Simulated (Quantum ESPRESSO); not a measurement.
Entries from a set of simulations; values are calculated unless marked as measured.

```
! title: MnPt: energy against a fixed spin moment
! method: PBE; plane waves with GBRV 1.5 PBE potentials, no spin-orbit coupling (and 1 further level or step)
! program: Quantum ESPRESSO 7.5
! settings of one run: GBRV 1.5 PBE, potential files Pt: pt_pbe_v1.4.uspp.F.UPF, Mn: mn_pbe_v1.5.uspp.F.UPF, cutoff 544.23 eV, 8×8×8 k-mesh, 44 bands, fermi-dirac occupations, smearing width 0.05 eV, collinear spin, SCF threshold 8.00e-9, starting moments 3.5 3.5 0 0 μB
! cost: 13 runs, 6.4 min in all on 4 MPI ranks of AMD EPYC 9B45 (Zen 5), shared host (the runs of this entry)
! notes: The run is spin-polarised, with a total moment of 8.39 μB a cell (absolute 8.60). All runs start parallel; opposed orders may lie lower.
! moment of the free run: 8.39 μB a cell
! energy at zero total moment: 1938 meV a cell over the lowest
! ΔE/ΔM² from the lowest point to 9.27 and to 8.24 μB: 222 and 185 meV/μB²
CELL_PARAMETERS angstrom
4.00000 0.00000 0.00000
0.00000 4.00000 0.00000
0.00000 0.00000 3.67000
ATOMIC_POSITIONS crystal
Mn 0.00000 0.00000 0.00000
Mn 0.50000 0.50000 0.00000
Pt 0.50000 0.00000 0.50000
Pt 0.00000 0.50000 0.50000
```

[Logs and program files are shortened in this print: banners, set-up blocks, solver, clock and traceback lines can be left out without a mark of their own.]

[Logs are printed without paths, hosts, clocks, repeated set-up lines and the standing remarks that a program may print on its own settings, such as how far it seeks lower states.]

[Hosts, paths, dates, database ids (printed as entryN), source tags and the programs' standing remarks are cut or masked in the printed files.]

[Where a cell is said to come from a database of computed structures, the database is the Materials Project.]
